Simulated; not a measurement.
# CN on Sc(0001): change of the work function, part 3 of 5

Wanted: Δφ(θ) for CN/Sc(0001), starting from the hcp site.

Plane-wave DFT, PBEsol, built-in PAW (the session's first sound run).

So far, work function, upper face (eV): step 2 (the clean slab) 3.62; step 3 (38 atoms, coverage 0.111 ML, cell 3x3) 4.12.

In doubt: Bader basins on short bonds can need a finer grid, which would bear on Bader charges.

**4. The covered slab, k-mesh 5×5×1, coverage 0.25 ML**

System of this step: CN/Sc(0001). The cell holds 18 atoms: 16 Sc, 1 C and 1 N. Its edges and angles: a = 6.620 Å, b = 6.620 Å, c = 28.352 Å, α = 90.0°, β = 90.0°, γ = 60.0°. Vacuum lies along c.

Another coverage, to see how the dipoles act on each other as their distance changes.

Input file input.yaml:

```yaml
crystal:
  lattice:
    - [6.62, 0.0, 0.0]
    - [3.31, 5.733088173, 0.0]
    - [0.0, 0.0, 28.3523784045]
  atoms:
    - { symbol: Sc, position: [0.3333333333, 0.3333333333, 0.3174336866] }
    - { symbol: Sc, position: [0.0, 0.0, 0.4104794961] }
    - { symbol: Sc, position: [0.3333333333, 0.3333333333, 0.5001836465] }
    - { symbol: Sc, position: [0.0, 0.0, 0.5863114795] }
    - { symbol: Sc, position: [0.3333333333, 0.8333333333, 0.3174336866] }
    - { symbol: Sc, position: [0.0, 0.5, 0.4104794961] }
    - { symbol: Sc, position: [0.3333333333, 0.8333333333, 0.5001836465] }
    - { symbol: Sc, position: [0.0, 0.5, 0.5863114795] }
    - { symbol: Sc, position: [0.8333333333, 0.3333333333, 0.3174336866] }
    - { symbol: Sc, position: [0.5, 0.0, 0.4104794961] }
    - { symbol: Sc, position: [0.8333333333, 0.3333333333, 0.5001836465] }
    - { symbol: Sc, position: [0.5, 0.0, 0.5863114795] }
    - { symbol: Sc, position: [0.8333333333, 0.8333333333, 0.3174336866] }
    - { symbol: Sc, position: [0.5, 0.5, 0.4104794961] }
    - { symbol: Sc, position: [0.8333333333, 0.8333333333, 0.5001836465] }
    - { symbol: Sc, position: [0.5, 0.5, 0.5863114795] }
    - { symbol: C, position: [0.3333333333, 0.3333333333, 0.6409472301] }
    - { symbol: "N", position: [0.3333333333, 0.3333333333, 0.6825663134] }
kpoints:
  mp_grid: { grid: [5, 5, 1] }
hamiltonian:
  xc: pbesol
scf:
  occupations: { method: fermi_dirac, width: 0.1 }
  convergence: { dr2_threshold: 1.0e-08 }
efield:
  axis: 3
  dipole_correction: true
  ramp_position: 0.97
  ramp_width: 0.06
relax:
  f_tol: 0.02
  max_steps: 60
  constraints: [{ sites: [0, 1, 4, 5, 8, 9, 12, 13] }]
output:
  bader: true
  dos: { projected: true, e_range: [-8, 4] }
  write_potential: true
  write_density: true
  volumetric_format: npy
  elf: true
```

On the command line:

```bash
$ dft run input.yaml --threads 4 --pin off --max-ram 12288MiB --backend cpu --events-out ev --progress --plain --runs-dir out
```

Numbers of over 12 decimals in the logs are rounded to 6 here.

Log:

```text
[...]
Crystal: 18 atoms, lattice volume = 1076.059 Å³
Basis set: ecut = 420 eV, 20963 PW (Γ), exchange–correlation on 90×90×384 points (8 copies of the dense FFT grid, shifted against one another)
Bands: 111, of which v1, the nominal top of the filled ones, is band 93 counted from 1 (92 counted from 0)
Symmetry: 6 space group operations
[...]
k-points: 5 of 25 (time reversal used)
[...]
SCF iter   1: F=—  HF=-34401.454650 eV  |F-HF|=—  |Δ(HF+E_count)|=         —  Δρ=6.66e-3  dr2=1.01e1  ethr=1.77e-3  p=-0.283 e·Å  D=-4.75e-2 V/Å  ΔV_dip=1.35 eV  dr2_dipole=2.10e0  V_vac-E_F(+/−)=5.02/3.67 eV  ⟨swp⟩=10.6  Hψ=2936  notcnv=0
[...]
SCF iter  11: F=-34401.221913 eV  HF=-34401.221913 eV  |F-HF|=6.66e-9  |Δ(HF+E_count)|=   6.49e-8  Δρ=5.57e-7  dr2=9.47e-9  ethr=1.00e-12  p=-0.208 e·Å  D=-3.51e-2 V/Å  ΔV_dip=0.99 eV  dr2_dipole=3.81e-10  V_vac-E_F(+/−)=4.70/3.70 eV  ⟨swp⟩=37.2  Hψ=8490  notcnv=1
SCF 1 converged in 11 iterations: F = -34401.221913 eV  dr2 = 9.47e-9
[...]
relax step   1: F+E_penalty+E_count = -34401.22191299 eV  Δ(F+E_penalty+E_count) = +0.000e0 eV  max|allowed force component| = 3.636e-1 eV/Å  Δτ_max = 0.0000 Å  (11 SCF iters, accepted)
[...]
SCF iter  11: F=-34401.177096 eV  HF=-34401.177096 eV  |F-HF|=1.36e-8  |Δ(HF+E_count)|=   1.65e-8  Δρ=4.74e-7  dr2=8.10e-9  ethr=5.41e-12  p=-0.235 e·Å  D=-3.96e-2 V/Å  ΔV_dip=1.12 eV  dr2_dipole=3.66e-10  V_vac-E_F(+/−)=4.82/3.70 eV  ⟨swp⟩=8.2  Hψ=4036  notcnv=0
SCF 2 converged in 11 iterations: F = -34401.177096 eV  dr2 = 8.10e-9
relax step   2: F+E_penalty+E_count = -34401.17709584 eV  Δ(F+E_penalty+E_count) = +4.482e-2 eV  max|allowed force component| = 6.234e-1 eV/Å  Δτ_max = 0.1934 Å  (11 SCF iters, rejected (line search))
[...]
SCF iter  11: F=-34401.287733 eV  HF=-34401.287733 eV  |F-HF|=5.84e-9  |Δ(HF+E_count)|=   1.43e-8  Δρ=2.14e-7  dr2=1.16e-9  ethr=5.41e-12  p=-0.215 e·Å  D=-3.62e-2 V/Å  ΔV_dip=1.03 eV  dr2_dipole=1.08e-11  V_vac-E_F(+/−)=4.73/3.70 eV  ⟨swp⟩=9.0  Hψ=3208  notcnv=0
SCF 3 converged in 11 iterations: F = -34401.287733 eV  dr2 = 1.16e-9
relax step   3: F+E_penalty+E_count = -34401.28773334 eV  Δ(F+E_penalty+E_count) = -6.582e-2 eV  max|allowed force component| = 1.157e-1 eV/Å  Δτ_max = 0.0940 Å  (11 SCF iters, accepted)
[...]
relax step   4: F+E_penalty+E_count = -34401.28992568 eV  Δ(F+E_penalty+E_count) = -2.192e-3 eV  max|allowed force component| = 3.667e-2 eV/Å  Δτ_max = 0.0198 Å  (9 SCF iters, accepted)
SCF iter   1: F=—  HF=-34401.292313 eV  |F-HF|=—  |Δ(HF+E_count)|=         —  Δρ=1.02e-3  dr2=2.73e-2  ethr=1.82e-4  p=-0.218 e·Å  D=-3.67e-2 V/Å  ΔV_dip=1.04 eV  dr2_dipole=2.93e-3  V_vac-E_F(+/−)=4.74/3.70 eV  ⟨swp⟩=2.0  Hψ=876  notcnv=0
[...]
SCF iter   9: F=-34401.290670 eV  HF=-34401.290670 eV  |F-HF|=4.72e-9  |Δ(HF+E_count)|=   3.05e-8  Δρ=3.83e-7  dr2=4.32e-9  ethr=5.41e-12  p=-0.220 e·Å  D=-3.71e-2 V/Å  ΔV_dip=1.05 eV  dr2_dipole=1.17e-10  V_vac-E_F(+/−)=4.75/3.70 eV  ⟨swp⟩=10.0  Hψ=3687  notcnv=0
SCF 5 converged in 9 iterations: F = -34401.290670 eV  dr2 = 4.32e-9
[...]
relax step   5: F+E_penalty+E_count = -34401.29066972 eV  Δ(F+E_penalty+E_count) = -7.440e-4 eV  max|allowed force component| = 7.350e-3 eV/Å  Δτ_max = 0.0133 Å  (9 SCF iters, accepted)
[...]
SCF converged after 9 iterations
Free energy (F): -34401.290670 eV
[...]
Internal energy: -34400.081050 eV  (E = F + TS)
E sigma→0 (E₀):  -34400.685860 eV
Entropy (-TS):   -1.209620 eV (-67.201 meV/atom)
Fermi energy:    1.000802 eV
Dipole field:    D = -0.037085 V/Å  (p = -0.220532 e·Å, saw-weighted, corrected)
Work function:   Φ+ = 4.7533 eV   Φ− = 3.7018 eV
[...]
--- Forces (eV/Å), atoms counted from 1 ---
  atom   1  Sc     0.00000000     0.00000000     0.37611242
  atom   2  Sc    -0.00000000    -0.00000000    -0.30113932
  atom   3  Sc    -0.00000000     0.00000000     0.00658651
  atom   4  Sc    -0.00000000    -0.00000000    -0.00181236
  atom   5  Sc     0.00432966    -0.00249973     0.36213195
  atom   6  Sc    -0.01490472     0.00860524    -0.38960799
  atom   7  Sc    -0.00033498     0.00019340    -0.00011649
  atom   8  Sc     0.00154684    -0.00089307     0.00103012
  atom   9  Sc     0.00000000     0.00499946     0.36213195
  atom  10  Sc    -0.00000000    -0.01721049    -0.38960799
  atom  11  Sc    -0.00000000    -0.00038680    -0.00011649
  atom  12  Sc    -0.00000000     0.00178614     0.00103012
  atom  13  Sc    -0.00432966    -0.00249973     0.36213195
  atom  14  Sc     0.01490472     0.00860524    -0.38960799
  atom  15  Sc     0.00033498     0.00019340    -0.00011649
  atom  16  Sc    -0.00154684    -0.00089307     0.00103012
  atom  17  C      0.00000000    -0.00000000     0.00731445
  atom  18  N      0.00000000     0.00000000    -0.00735001
  max |Σ_I F_I| component: 2.45e-5 eV/Å
--- Band table (eV; the first three rows and the last of 5) ---
  k-point 0: bands = [... 89 lower, 0.7784, 0.7784, 0.8440, 0.8469, 0.8469, 1.0928, 1.4144, 1.4635, ... 14 higher]
  k-point 1: bands = [... 89 lower, 0.8310, 0.8454, 0.8770, 0.8809, 0.9281, 1.1047, 1.3400, 1.4037, ... 14 higher]
  k-point 2: bands = [... 89 lower, 0.8468, 0.9695, 0.9944, 1.0019, 1.0315, 1.1311, 1.1337, 1.1872, ... 14 higher]
  k-point 4: bands = [... 89 lower, 0.8798, 0.9233, 0.9932, 1.0190, 1.0789, 1.1092, 1.1445, 1.1784, ... 14 higher]
--- Relaxed structure (5 steps of the walk, 4 accepted, 0 SCFs on fresh bases) ---
  F+E_penalty+E_count = -34401.29066972 eV   max|allowed force component| = 7.350e-3 eV/Å
  atoms:
    - { symbol: Sc, position: [0.333333, 0.333333, 0.317434] }
[...]
- { symbol: Sc, position: [0.333333, 0.333333, 0.499119] }
    - { symbol: Sc, position: [5.482298468598334e-18, 6.167905693080019e-18, 0.585342] }
    - { symbol: Sc, position: [0.333333, 0.833333, 0.317434] }
    - { symbol: Sc, position: [0.0, 0.500000, 0.4104794961] }
    - { symbol: Sc, position: [0.332550, 0.833725, 0.500968] }
    - { symbol: Sc, position: [0.015565, 0.492218, 0.587999] }
    - { symbol: Sc, position: [0.833333, 0.333333, 0.317434] }
    - { symbol: Sc, position: [0.500000, 6.167905693080019e-18, 0.4104794961] }
    - { symbol: Sc, position: [0.833725, 0.332550, 0.500968] }
    - { symbol: Sc, position: [0.492218, 0.015565, 0.587999] }
    - { symbol: Sc, position: [0.833333, 0.833333, 0.317434] }
    - { symbol: Sc, position: [0.5, 0.500000, 0.4104794961] }
    - { symbol: Sc, position: [0.833725, 0.833725, 0.500968] }
    - { symbol: Sc, position: [0.492218, 0.492218, 0.587999] }
    - { symbol: C, position: [0.333333, 0.333333, 0.644680] }
    - { symbol: N, position: [0.333333, 0.333333, 0.686410] }
--- Bader charges: 18 sites ---
  site symbol  charge [e]  shift [e] shared [e]
     0     Sc     -0.0940     0.0000    -0.1282
     1     Sc      0.2451     0.0000     0.1515
     2     Sc      0.2420     0.0000     0.0710
     3     Sc     -0.5297     0.0000    -0.5297
     4     Sc     -0.0926     0.0000    -0.1243
     5     Sc      0.2244     0.0000     0.0957
     6     Sc      0.3514     0.0000     0.2188
     7     Sc      0.3166     0.0001     0.2885
     8     Sc     -0.0926     0.0000    -0.1243
     9     Sc      0.2244     0.0000     0.0957
    10     Sc      0.3514     0.0000     0.2188
    11     Sc      0.3166     0.0001     0.2885
    12     Sc     -0.0926     0.0000    -0.1243
    13     Sc      0.2244     0.0000     0.0957
    14     Sc      0.3514     0.0000     0.2188
    15     Sc      0.3166     0.0001     0.2885
    16      C      0.1262     0.0082     0.1262
    17      N     -1.1269     0.0083    -1.1269
  maxima off the nuclei: 7, with 1.2623 electrons
[...]
charge, to which what the maxima have on the atom's side is counted
  estimated error of the sums over rays = 7.6e-4 e
```

Run time: 3 min. Hardware: 4 threads of Intel Xeon Platinum 8375C at 2.90GHz (Ice Lake), shared host; peak memory 2.7 GiB; 12 min of CPU time.

The steps of the relaxation:

| step | energy less that of the first step (eV) | largest force component (eV/Å) |
| --- | --- | --- |
| 1 | 0.0000 | 0.3636 |
| 2 | 0.0448 | 0.6234 |
| 3 | -0.0658 | 0.1157 |
| 4 | -0.0680 | 0.0367 |
| 5 | -0.0688 | 0.0073 |

Relaxation step 2 was tried and not accepted.

The run keeps the 6 symmetry operations that it works with, so distortions that break them were not tested.

The atoms that moved most (Å):

```
atom      dx      dy      dz  length
 N18   0.000   0.000   0.109   0.109
 C17   0.000   0.000   0.106   0.106
Sc12   0.000   0.089   0.048   0.101
 Sc8   0.077  -0.045   0.048   0.101
Sc16  -0.077  -0.045   0.048   0.101
 Sc3   0.000   0.000  -0.030   0.030
 Sc4   0.000   0.000  -0.027   0.027
 Sc7  -0.004   0.002   0.022   0.023
```

The relaxed structure:

```xyz
18
Lattice="6.6200 0.0000 0.0000 3.3100 5.7331 0.0000 0.0000 0.0000 28.3524" Properties=species:S:1:pos:R:3
Sc    3.3100    1.9110    9.0000
Sc    0.0000    0.0000   11.6381
Sc    3.3100    1.9110   14.1512
Sc    0.0000    0.0000   16.5959
Sc    4.9650    4.7776    9.0000
Sc    1.6550    2.8665   11.6381
Sc    4.9611    4.7798   14.2036
Sc    1.7323    2.8219   16.6712
Sc    6.6200    1.9110    9.0000
Sc    3.3100    0.0000   11.6381
Sc    6.6200    1.9065   14.2036
Sc    3.3100    0.0892   16.6712
Sc    8.2750    4.7776    9.0000
Sc    4.9650    2.8665   11.6381
Sc    8.2789    4.7798   14.2036
Sc    4.8877    2.8219   16.6712
C     3.3100    1.9110   18.2782
N     3.3100    1.9110   19.4614
```

Numbers from this step:

| Property | Result |
| --- | --- |
| energy at zero smearing | -34400.6859 eV |
| work function, upper face | 4.753 eV |
| work function, lower face | 3.702 eV |
| dipole along the normal | -0.2205 e·Å |
| step between the vacuum levels | 1.051 eV |

The density of states has structure finer than the step of the table below, so its rows give means over 0.25 eV, whole bins alone (the curve runs from -8 to 0.72 eV). Peaks (eV: height): -7.580: 69.0, -5.170: 156, -0.840: 33.8, -0.480: 57.8, -0.150: 88.7, -0.060: 46.4, 0.420: 61.0.

Density of states against energy, zero at the Fermi level; means over each step:

```csv
energy (eV),density of states (states/eV a cell)
-7.75,0.799
-7.50,10.7
-7.25,0
-7.00,0
-6.75,0
-6.50,0
-6.25,0
-6.00,0
-5.75,0
-5.50,0
-5.25,24.9
-5.00,0.00175
-4.75,2.22
-4.50,7.29
-4.25,1.85
-4.00,1.93
-3.75,3.13
-3.50,3.81
-3.25,3.50
-3.00,1.68
-2.75,5.34
-2.50,8.46
-2.25,4.89
-2.00,4.83
-1.75,13.2
-1.50,9.49
-1.25,17.5
-1.00,14.4
-0.75,18.4
-0.50,24.5
-0.25,32.5
0.00,30.2
0.25,36.2
0.50,27.5
```

Projected DOS per atom over height of the atomic layer and energy from the Fermi level. Layers: Sc4 Sc4 Sc4 Sc4 C N from below.

Ten even steps from '_' (0.0 states/eV) to '@' (4.0 states/eV), each cell a mean:
```
**::::==__..
**----++__..
++======____
::::::::____
::::::::____
........____
........____
____________
........____
____________
____________
____________
____________
________..##
________@@@@
________....
____________
____________
____________
____________
________**::
________..__
```
Columns: height of the atomic layer (Å) from 9 to 19.5 (not evenly spaced); rows upwards: energy from the Fermi level (eV) from -7.96 to 0.645.

Electrostatic potential energy in the ca plane at fractional y = 0.333, with atoms of Sc and C and N within 0.2 Å of it. With pseudopotentials it is smooth inside the atoms' cores, unlike the true potential.

Ten even steps from '0' (-44 eV) to '9' (6 eV), each cell a mean:
```
98888987645789988889999999999999999999999999
99999986200478999999999999999999999999999999
99999974000278999999999999999999999999999999
99999985100378999999999999999999999999999999
99899987423689998899999999999999999999999999
88888998767889887889999999999999999999999999
87678999888999876788999999999999999999999999
87678899999999866678999999999999999999999999
87778998888899876788999999999999999999999999
98888987545789888888778889999999999999999999
99999985101589998885125215999999999999999999
99999973000379999983000002899999999999999999
99999974000479999984002004999999999999999999
99899986423689988887557558999999999999999999
88888988767899877788889999999999999999999999
87678999888999866678999999999999999999999999
87678999999999866678999999999999999999999999
87778998888899877788999999999999999999999999
```
Columns run along c (16.0 Å, from fractional 0.38 to 0.95 of the cell; values clipped at the 3rd and 97th percentile), rows up along a (6.6 Å). Atoms in or near the plane, at fractional coordinates: Sc at (0.50, 0.33), Sc at (0.50, 0.83), C at (0.64, 0.33), N at (0.69, 0.33).

Valence density in the ca plane at fractional y = 0.333, with atoms of Sc and C and N within 0.2 Å of it. It is the smooth field of the valence electrons, not physical close to the nuclei.

Ten steps, logarithmic in the rise over the least value, from '0' (0.0 e/Å³) to '9' (7.1 e/Å³), each cell a mean:
```
42222222222356532222221100000000000000000000
74222222222589852222211100000000000000000000
85222222223699973222211100000000000000000000
85222222222699963222211100000000000000000000
63222222222467742222221100000000000000000000
32222222222234322222221100000000000000000000
22222333222222222223432100000000000000000000
22222343222222222234432111000000000000000000
22222333222222222223432222221100000000000000
42222222222356532222223444444320000000000000
74222222222689852222234566777631000000000000
85222222223799963222235677888741000000000000
85222222223699863222234667788641000000000000
63222222222477642222223455566421000000000000
32222222222234322223322333333210000000000000
22222333222222222234432211111000000000000000
22222343222222222234432110000000000000000000
22222333222222222223321100000000000000000000
```
Columns run along c (16.0 Å, from fractional 0.33 to 0.90 of the cell), rows up along a (6.6 Å). Atoms in or near the plane, at fractional coordinates: Sc at (0.50, 0.33), Sc at (0.50, 0.83), C at (0.64, 0.33), N at (0.69, 0.33).

ELF in the ca plane at fractional y = 0.333, with atoms of Sc and C and N within 0.2 Å of it. It is the smooth field of the valence electrons, not physical close to the nuclei.

Ten even steps from '0' (0.00) to '9' (0.94), each cell a mean:
```
31233212331135411332212210000000000000000000
73145555531476741355555431000000000000000000
74147777631652561377777642100000000000000000
73146666631564661367766542000000000000000000
51144323431266621343333321000000000000000000
11331111232112112321111110000000000000000000
24421121134321234211210000000000000000000000
45521121125432344212320111112221100000000000
12431111133111123212211354445654210000000000
31233212331145312431114777778887520000000000
73145555531576741563238866867998631000000000
74147777632752661575359824835999731000000000
73146767631664651575249845856999731000000000
51144333431366521442126877778998521000000000
11331111232112113321102565556776310000000000
24421121124321234212310133223443100000000000
45521121125432344212320010001110000000000000
12431111133211123211110000000000000000000000
```
Columns run along c (16.0 Å, from fractional 0.33 to 0.90 of the cell), rows up along a (6.6 Å). Atoms in or near the plane, at fractional coordinates: Sc at (0.50, 0.33), Sc at (0.50, 0.83), C at (0.64, 0.33), N at (0.69, 0.33).

The relaxation took 5 steps and lowered the energy by 0.069 eV; the largest force on the free atoms ends at 0.0073 eV/Å.

By hand: a sheet of dipoles makes a step −p/(ε₀A) in the electron's potential. With e/ε₀ = 180.95 V·Å, p = -0.2205 e·Å and A = 37.95 Å², that is −180.95 × (-0.2205) / 37.95 = +1.051 eV, and the two vacuum levels of the run differ by +1.051 eV.

The covered face has 4.75 eV, +1.13 eV against the clean one; the bare back face has moved by +0.00 eV, a measure of how thin the slab is.

(Continued in part 4 of 5.)

[Logs are printed without paths, hosts, clocks, repeated set-up lines and the standing remarks that a program may print on its own settings, such as how far it seeks lower states.]

[Hosts, paths, dates, database ids (printed as entryN), source tags and the programs' standing remarks are cut or masked in the printed files.]

[Maps of the electrostatic potential energy from the program leave out the sawtooth potential of an applied field or a dipole correction, so their vacuum need not be flat; planar profiles and work functions include it.]

[The density of states shown here was stored with 400 of the rows of the run's finer table, so its peaks can read low, often by over a quarter, or be missed, and its means over a window can be off by a tenth or more.]
